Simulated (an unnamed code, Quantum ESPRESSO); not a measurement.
# STM maps of Sc2CS2 MXene, 1 layer, part 2 of 5

What would a tunnelling microscope show on Sc2CS2 MXene, 1 layer at either bias?

Quantum ESPRESSO 7.5; plane-wave DFT, PBE, GBRV ultrasoft pseudopotentials; geometry and cross-check by the unnamed code with PAW datasets.

So far. Step 2 (Relaxation with the unnamed code): The relaxation lowers the energy by 14 meV an atom.

## 3. Ground state

Both faces are alike, so no dipole correction is needed.

Level of this step: plane-wave DFT, PBE, GBRV ultrasoft pseudopotentials (Quantum ESPRESSO 7.5).

Input file scf.in:

```
&control
  prefix = 'scf'
  outdir = './out'
  pseudo_dir = './pseudo'
  calculation = 'scf'
  tprnfor = .true.
/
&system
  ibrav = 0
  nat = 5
  ntyp = 3
  ecutwfc = 40
  ecutrho = 200
  occupations = 'smearing'
  smearing = 'gaussian'
  degauss = 0.01
/
&electrons
  conv_thr = 1e-07
  mixing_beta = 0.4
  electron_maxstep = 120
  mixing_mode = 'local-TF'
/
ATOMIC_SPECIES
  S   32.0600  s_pbe_v1.4.uspp.F.UPF
  Sc  44.9559  sc_pbe_v1.uspp.F.UPF
  C   12.0110  c_pbe_v1.2.uspp.F.UPF
CELL_PARAMETERS angstrom
  3.22607999997639 0.00000000000000 0.00000000000000
  -1.61303999998819 2.79386723462045 0.00000000000000
  0.00000000000000 0.00000000000000 22.11639807580000
ATOMIC_POSITIONS crystal
  S   0.333333333333 0.666666666667 0.358244528554
  Sc  0.666666666667 0.333333333333 0.439275188017
  C   -0.000000000000 -0.000000000000 0.500000000000
  Sc  0.333333333333 0.666666666667 0.560724811983
  S   0.666666666667 0.333333333333 0.641755471446
K_POINTS automatic
  12 12 1 0 0 0
```

Launch:

```sh
OMP_NUM_THREADS=1 mpirun -n 2 pw.x -nk 2 -in scf.in > scf.out
```

What it wrote:

```text
Program PWSCF v.7.5 starts
[citation notice left out]

     Parallel version (MPI & OpenMP), running on       2 processor cores
     Number of MPI processes:                 2
     Threads/MPI process:                     1

     MPI processes distributed on     1 nodes
[...]
Current dimensions of program PWSCF are:
     Max number of different atomic species (ntypx) = 10
     Max number of k-points (npk) =  40000
     Max angular momentum in pseudopotentials (lmaxx) =  4
     Message from routine setup:
     using ibrav=0 with symmetry is DISCOURAGED, use correct ibrav instead

     K-points division:     npool     =       2
     Subspace diagonalization in iterative solution of the eigenvalue problem:
     a serial algorithm will be used

     G-vector sticks info
     --------------------
     sticks:   dense  smooth     PW     G-vecs:    dense   smooth      PW
     Sum         511     421    121                64275    46093    7797

     Using Slab Decomposition

     bravais-lattice index     =            0
     lattice parameter (alat)  =       6.0964  a.u.
     unit-cell volume          =    1345.2156 (a.u.)^3
     number of atoms/cell      =            5
     number of atomic types    =            3
     number of electrons       =        38.00
     number of Kohn-Sham states=           23
     kinetic-energy cutoff     =      40.0000  Ry
     charge density cutoff     =     200.0000  Ry
     scf convergence threshold =      1.0E-07
     mixing beta               =       0.4000
     number of iterations used =            8  local-TF  mixing
     Exchange-correlation= SLA  PW   PBE  PBE
                           (   1   4   3   4   0   0   0)

     celldm(1)=   6.096408  celldm(2)=   0.000000  celldm(3)=   0.000000
     celldm(4)=   0.000000  celldm(5)=   0.000000  celldm(6)=   0.000000

     crystal axes: (cart. coord. in units of alat)
               a(1) = (   1.000000   0.000000   0.000000 )
               a(2) = (  -0.500000   0.866025   0.000000 )
               a(3) = (   0.000000   0.000000   6.855502 )

     reciprocal axes: (cart. coord. in units 2 pi/alat)
               b(1) = (  1.000000  0.577350 -0.000000 )
               b(2) = (  0.000000  1.154701  0.000000 )
               b(3) = (  0.000000 -0.000000  0.145868 )

     PseudoPot. # 1 for S  read from file:
     ./pseudo/s_pbe_v1.4.uspp.F.UPF
     Pseudo is Ultrasoft + core correction, Zval =  6.0
     Generated by new atomic code, or converted to UPF format
     Using radial grid of  907 points,  6 beta functions with:
                l(1) =   0
                l(2) =   0
                l(3) =   1
                l(4) =   1
                l(5) =   2
                l(6) =   2
     Q(r) pseudized with  8 coefficients,  rinner =    1.300   1.300   1.300
                                                       1.300   1.300

     PseudoPot. # 2 for Sc read from file:
     ./pseudo/sc_pbe_v1.uspp.F.UPF
     Pseudo is Ultrasoft + core correction, Zval = 11.0
     Generated by new atomic code, or converted to UPF format
     Using radial grid of  849 points,  6 beta functions with:
                l(1) =   0
                l(2) =   0
                l(3) =   1
                l(4) =   1
                l(5) =   2
                l(6) =   2
     Q(r) pseudized with  6 coefficients,  rinner =    1.200   1.200   1.200
                                                       1.200   1.200

     PseudoPot. # 3 for C  read from file:
     ./pseudo/c_pbe_v1.2.uspp.F.UPF
     Pseudo is Ultrasoft + core correction, Zval =  4.0
     Generated by new atomic code, or converted to UPF format
     Using radial grid of  721 points,  4 beta functions with:
                l(1) =   0
                l(2) =   0
                l(3) =   1
                l(4) =   1
     Q(r) pseudized with  8 coefficients,  rinner =    1.100   1.100   1.100

     atomic species   valence    mass     pseudopotential
     S                 6.00    32.06000     S ( 1.00)
     Sc               11.00    44.95590     Sc( 1.00)
     C                 4.00    12.01100     C ( 1.00)

     12 Sym. Ops., with inversion, found

   Cartesian axes

     site n.     atom                  positions (alat units)
         1        S      tau(   1) = (  -0.0000000   0.5773503   2.4559461  )
         2        Sc     tau(   2) = (   0.5000000   0.2886751   3.0114520  )
         3        C      tau(   3) = (   0.0000000   0.0000000   3.4277510  )
         4        Sc     tau(   4) = (  -0.0000000   0.5773503   3.8440501  )
         5        S      tau(   5) = (   0.5000000   0.2886751   4.3995560  )

     number of k points=    19  Gaussian smearing, width (Ry)=  0.0100
                       cart. coord. in units 2pi/alat
        k(    1) = (   0.0000000   0.0000000   0.0000000), wk =   0.0138889
        k(    2) = (   0.0000000   0.0962250   0.0000000), wk =   0.0833333
        k(    3) = (   0.0000000   0.1924501   0.0000000), wk =   0.0833333
        k(    4) = (   0.0000000   0.2886751   0.0000000), wk =   0.0833333
        k(    5) = (   0.0000000   0.3849002   0.0000000), wk =   0.0833333
        k(    6) = (   0.0000000   0.4811252   0.0000000), wk =   0.0833333
        k(    7) = (   0.0000000  -0.5773503   0.0000000), wk =   0.0416667
        k(    8) = (   0.0833333   0.1443376   0.0000000), wk =   0.0833333
        k(    9) = (   0.0833333   0.2405626   0.0000000), wk =   0.1666667
        k(   10) = (   0.0833333   0.3367877   0.0000000), wk =   0.1666667
[...]
k(   19) = (   0.3333333   0.5773503   0.0000000), wk =   0.0277778

     Dense  grid:    64275 G-vectors     FFT dimensions: (  27,  27, 192)

     Smooth grid:    46093 G-vectors     FFT dimensions: (  25,  25, 180)

     Check: negative core charge=   -0.000002

     Initial potential from superposition of free atoms

     starting charge      37.9951, renormalised to      38.0000

     negative rho (up, down):  8.545E-04 0.000E+00
     Starting wfcs are   38 randomized atomic wfcs

     Self-consistent Calculation

     iteration #  1     ecut=    40.00 Ry     beta= 0.40
     Davidson diagonalization with overlap
     ethr =  1.00E-02,  avg # of iterations =  2.0

     negative rho (up, down):  1.172E-04 0.000E+00

     total energy              =    -248.61641126 Ry
[...]
negative rho (up, down):  1.622E-06 0.000E+00

[...]
total energy              =    -248.60871617 Ry
     estimated scf accuracy    <       0.25869670 Ry

     iteration #  5     ecut=    40.00 Ry     beta= 0.40
[...]
negative rho (up, down):  1.794E-06 0.000E+00

[...]
total energy              =    -248.56996790 Ry
     estimated scf accuracy    <       0.24133542 Ry

     iteration #  6     ecut=    40.00 Ry     beta= 0.40
[...]
negative rho (up, down):  1.082E-06 0.000E+00

[...]
total energy              =    -248.58929374 Ry
     estimated scf accuracy    <       0.01393719 Ry

     iteration #  7     ecut=    40.00 Ry     beta= 0.40
[...]
negative rho (up, down):  1.779E-06 0.000E+00

[...]
total energy              =    -248.58686470 Ry
     estimated scf accuracy    <       0.01290605 Ry

     iteration #  8     ecut=    40.00 Ry     beta= 0.40
[...]
negative rho (up, down):  1.532E-06 0.000E+00

[...]
total energy              =    -248.58963249 Ry
     estimated scf accuracy    <       0.05217630 Ry

     iteration #  9     ecut=    40.00 Ry     beta= 0.40
[...]
negative rho (up, down):  4.468E-05 0.000E+00

[...]
total energy              =    -248.58849408 Ry
     estimated scf accuracy    <       0.01441413 Ry

     iteration # 10     ecut=    40.00 Ry     beta= 0.40
[...]
negative rho (up, down):  3.606E-03 0.000E+00

[...]
total energy              =    -248.58954295 Ry
     estimated scf accuracy    <       0.00091895 Ry

     iteration # 11     ecut=    40.00 Ry     beta= 0.40
[...]
negative rho (up, down):  4.248E-04 0.000E+00

[...]
total energy              =    -248.58924136 Ry
     estimated scf accuracy    <       0.00302136 Ry

     iteration # 12     ecut=    40.00 Ry     beta= 0.40
[...]
negative rho (up, down):  3.048E-03 0.000E+00

[...]
total energy              =    -248.58852774 Ry
     estimated scf accuracy    <       0.00571721 Ry

     iteration # 13     ecut=    40.00 Ry     beta= 0.40
[...]
negative rho (up, down):  2.925E-03 0.000E+00

[...]
total energy              =    -248.58947082 Ry
     estimated scf accuracy    <       0.00631990 Ry

     iteration # 14     ecut=    40.00 Ry     beta= 0.40
[...]
negative rho (up, down):  8.945E-04 0.000E+00

[...]
total energy              =    -248.58946091 Ry
     estimated scf accuracy    <       0.00068867 Ry

     iteration # 15     ecut=    40.00 Ry     beta= 0.40
[...]
negative rho (up, down):  8.717E-04 0.000E+00

[...]
total energy              =    -248.58967569 Ry
     estimated scf accuracy    <       0.00092170 Ry

     iteration # 16     ecut=    40.00 Ry     beta= 0.40
[...]
negative rho (up, down):  7.506E-04 0.000E+00

[...]
total energy              =    -248.58956067 Ry
     estimated scf accuracy    <       0.00083773 Ry

     iteration # 17     ecut=    40.00 Ry     beta= 0.40
[...]
negative rho (up, down):  8.035E-04 0.000E+00

[...]
total energy              =    -248.58961608 Ry
     estimated scf accuracy    <       0.00001883 Ry

     iteration # 18     ecut=    40.00 Ry     beta= 0.40
[...]
negative rho (up, down):  8.262E-04 0.000E+00

[...]
total energy              =    -248.58961971 Ry
     estimated scf accuracy    <       0.00001555 Ry

     iteration # 19     ecut=    40.00 Ry     beta= 0.40
[...]
negative rho (up, down):  8.251E-04 0.000E+00

[...]
total energy              =    -248.58962051 Ry
     estimated scf accuracy    <       0.00000145 Ry

     iteration # 20     ecut=    40.00 Ry     beta= 0.40
[...]
negative rho (up, down):  8.249E-04 0.000E+00

[...]
total energy              =    -248.58962094 Ry
     estimated scf accuracy    <       0.00000012 Ry

     iteration # 21     ecut=    40.00 Ry     beta= 0.40
[...]
negative rho (up, down):  8.265E-04 0.000E+00

[...]
End of self-consistent calculation

          k = 0.0000 0.0000 0.0000 (  5713 PWs)   bands (ev):

   -48.3037 -48.2699 -27.1223 -26.8659 -26.7927 -26.7927 -26.7713 -26.7713
   -12.9566 -12.8697  -9.6397  -4.2167  -2.8422  -1.0372  -0.9267  -0.9267
     0.1965   0.1965   1.1195   1.1195   1.9022   2.7225   2.7225

          k = 0.0000 0.0962 0.0000 (  5735 PWs)   bands (ev):

   -48.2997 -48.2670 -27.1136 -26.8705 -26.8147 -26.8008 -26.7975 -26.7754
   -12.8734 -12.7949  -9.5822  -4.0887  -2.8598  -1.1555  -1.0048  -0.9066
    -0.1216   0.1295   0.4995   0.8963   2.0095   2.6430   2.8743

          k = 0.0000 0.1925 0.0000 (  5713 PWs)   bands (ev):

   -48.2889 -48.2591 -27.0908 -26.9182 -26.8691 -26.8370 -26.8217 -26.7875
   -12.6375 -12.5812  -9.4210  -3.7308  -2.9047  -1.6286  -1.2597  -0.8788
    -0.7762  -0.5802  -0.0645   0.4879   1.8404   2.6623   3.1914

          k = 0.0000 0.2887 0.0000 (  5729 PWs)   bands (ev):

   -48.2737 -48.2486 -27.0738 -27.0120 -26.9497 -26.8489 -26.8383 -26.8053
   -12.2910 -12.2619  -9.1866  -3.2638  -2.9224  -2.5038  -2.1331  -1.5243
    -0.9302  -0.8911  -0.3249   0.1771   1.3398   3.0399   3.5532

          k = 0.0000 0.3849 0.0000 (  5750 PWs)   bands (ev):

   -48.2579 -48.2386 -27.1329 -27.0894 -26.9679 -26.8751 -26.8385 -26.8239
   -11.9073 -11.9017  -8.9211  -3.5353  -3.3187  -3.0352  -2.5159  -1.8295
    -1.0948  -1.0730  -0.5535   0.0332   0.8859   3.2165   3.8052

          k = 0.0000 0.4811 0.0000 (  5746 PWs)   bands (ev):

   -48.2457 -48.2319 -27.2038 -27.1507 -26.9423 -26.8938 -26.8429 -26.8377
   -11.6044 -11.5927  -8.6847  -4.3288  -4.0609  -3.0228  -2.1462  -2.0279
    -1.2581  -1.1607  -0.7088  -0.0115   0.5864   3.1229   4.4381

[...]
the Fermi energy is    -0.5711 ev

!    total energy              =    -248.58962094 Ry
     estimated scf accuracy    <       0.00000003 Ry
     smearing contrib. (-TS)   =      -0.00215480 Ry
     internal energy E=F+TS    =    -248.58746614 Ry

     The total energy is F=E-TS. E is the sum of the following terms:
     one-electron contribution =   -1834.12809843 Ry
     hartree contribution      =     919.05463767 Ry
     xc contribution           =     -47.25473604 Ry
     ewald contribution        =     713.74073066 Ry

     convergence has been achieved in  21 iterations

     negative rho (up, down):  8.265E-04 0.000E+00

     Forces acting on atoms (cartesian axes, Ry/au):

     atom    1 type  1   force =     0.00000000   -0.00000000   -0.00016232
     atom    2 type  2   force =     0.00000000   -0.00000000    0.00016854
     atom    3 type  3   force =    -0.00000000    0.00000000    0.00000000
     atom    4 type  2   force =     0.00000000    0.00000000   -0.00016854
     atom    5 type  1   force =     0.00000000    0.00000000    0.00016232

     Total force =     0.000331     Total SCF correction =     0.000713
     SCF correction compared to forces is large: reduce conv_thr to get better values

[...]
=------------------------------------------------------------------------------=
   JOB DONE.
=------------------------------------------------------------------------------=
```

This step gave:

```
free energy             : -3382.2341 eV
energy at zero smearing : -3382.2194 eV
Fermi energy            : -0.5711 eV
```

## 4. Potential by pp.x

The electrostatic potential (plot_num = 11) is written and averaged over planes.

Input file pot.in:

```
&inputpp
  prefix = 'scf'
  outdir = './out'
  filplot = 'pot.dat'
  plot_num = 11
/
```

Launch:

```sh
OMP_NUM_THREADS=1 mpirun -n 2 pp.x -in pot.in > pot.out
```

What it wrote:

```text
[banner, memory and clock lines left out]
Program POST-PROC v.7.5 starts

          URL

     ./out/scf.save/

     IMPORTANT: XC functional enforced from input :
     Exchange-correlation= PBE
                           (   1   4   3   4   0   0   0)
     Any further DFT definition will be discarded
     Please, verify this is what you really want

     Check: negative core charge=   -0.000002

     negative rho (up, down):  8.265E-04 0.000E+00

     Calling punch_plot, plot_num =  11
     Writing data to file  pot.dat
     Message from routine chdens:
     namelist plot not found or invalid, exiting
```

Numbers from this step:

| Property | Result |
| --- | --- |
| work function of the upper face | 6.765 eV |
| slope of the potential above | 2.26e-5 eV/Å |
| upper vacuum line continued to the top atoms, over the Fermi level | 6.765 eV |
| work function of the lower face | 6.765 eV |
| slope of the potential below | -1.61e-5 eV/Å |
| lower vacuum line continued to the bottom atoms, over the Fermi level | 6.765 eV |

Electrostatic potential energy of an electron; zero at the Fermi level. Potential energy, planar mean against z:

z (Å), potential energy, planar mean (eV) and a bar from the least value:
```
      0.0        6.8 ##############################
      0.5        6.8 ##############################
      1.0        6.8 ##############################
      1.5        6.8 ##############################
      2.0        6.8 ##############################
      2.5        6.8 ##############################
      3.0        6.8 ##############################
      3.5        6.8 ##############################
      4.0        6.8 ##############################
      4.5        6.8 ##############################
      5.0        6.8 ##############################
      5.5        6.7 ##############################
      6.0        6.7 ##############################
      6.5        6.2 #############################
      7.0        4.1 ##########################
      7.5       -5.0 ###########
      8.0      -11.6 
      8.5       -3.6 #############
      9.0       -3.4 #############
      9.5      -10.6 ##
     10.0       -9.6 ###
     10.5       -3.6 #############
     11.0       -6.3 #########
     11.5       -3.6 #############
     12.0       -7.9 ######
     12.5      -11.5 
     13.0       -5.0 ###########
     13.5       -2.1 ###############
     14.0      -10.6 ##
     14.5       -7.8 ######
     15.0        2.9 ########################
     15.5        6.0 #############################
     16.0        6.6 ##############################
     16.5        6.7 ##############################
     17.0        6.8 ##############################
     17.5        6.8 ##############################
     18.0        6.8 ##############################
     18.5        6.8 ##############################
     19.0        6.8 ##############################
     19.5        6.8 ##############################
     20.0        6.8 ##############################
     20.5        6.8 ##############################
     21.0        6.8 ##############################
     21.5        6.8 ##############################
     22.0        6.8 ##############################
```

The vacuum is flat to 0.1 meV/Å, so its level is well defined. Inside the slab the curve depends on the local part of the pseudopotentials; only the vacuum level has a meaning of its own.

(Continued in part 3 of 5.)

[Logs are printed without paths, hosts, clocks, repeated set-up lines and the standing remarks that a program may print on its own settings, such as how far it seeks lower states.]

[Hosts, paths, dates, database ids (printed as entryN), source tags and the programs' standing remarks are cut or masked in the printed files.]

[Maps of the electrostatic potential energy from the unnamed code leave out the sawtooth potential of an applied field or a dipole correction, so their vacuum need not be flat; planar profiles and work functions include it.]
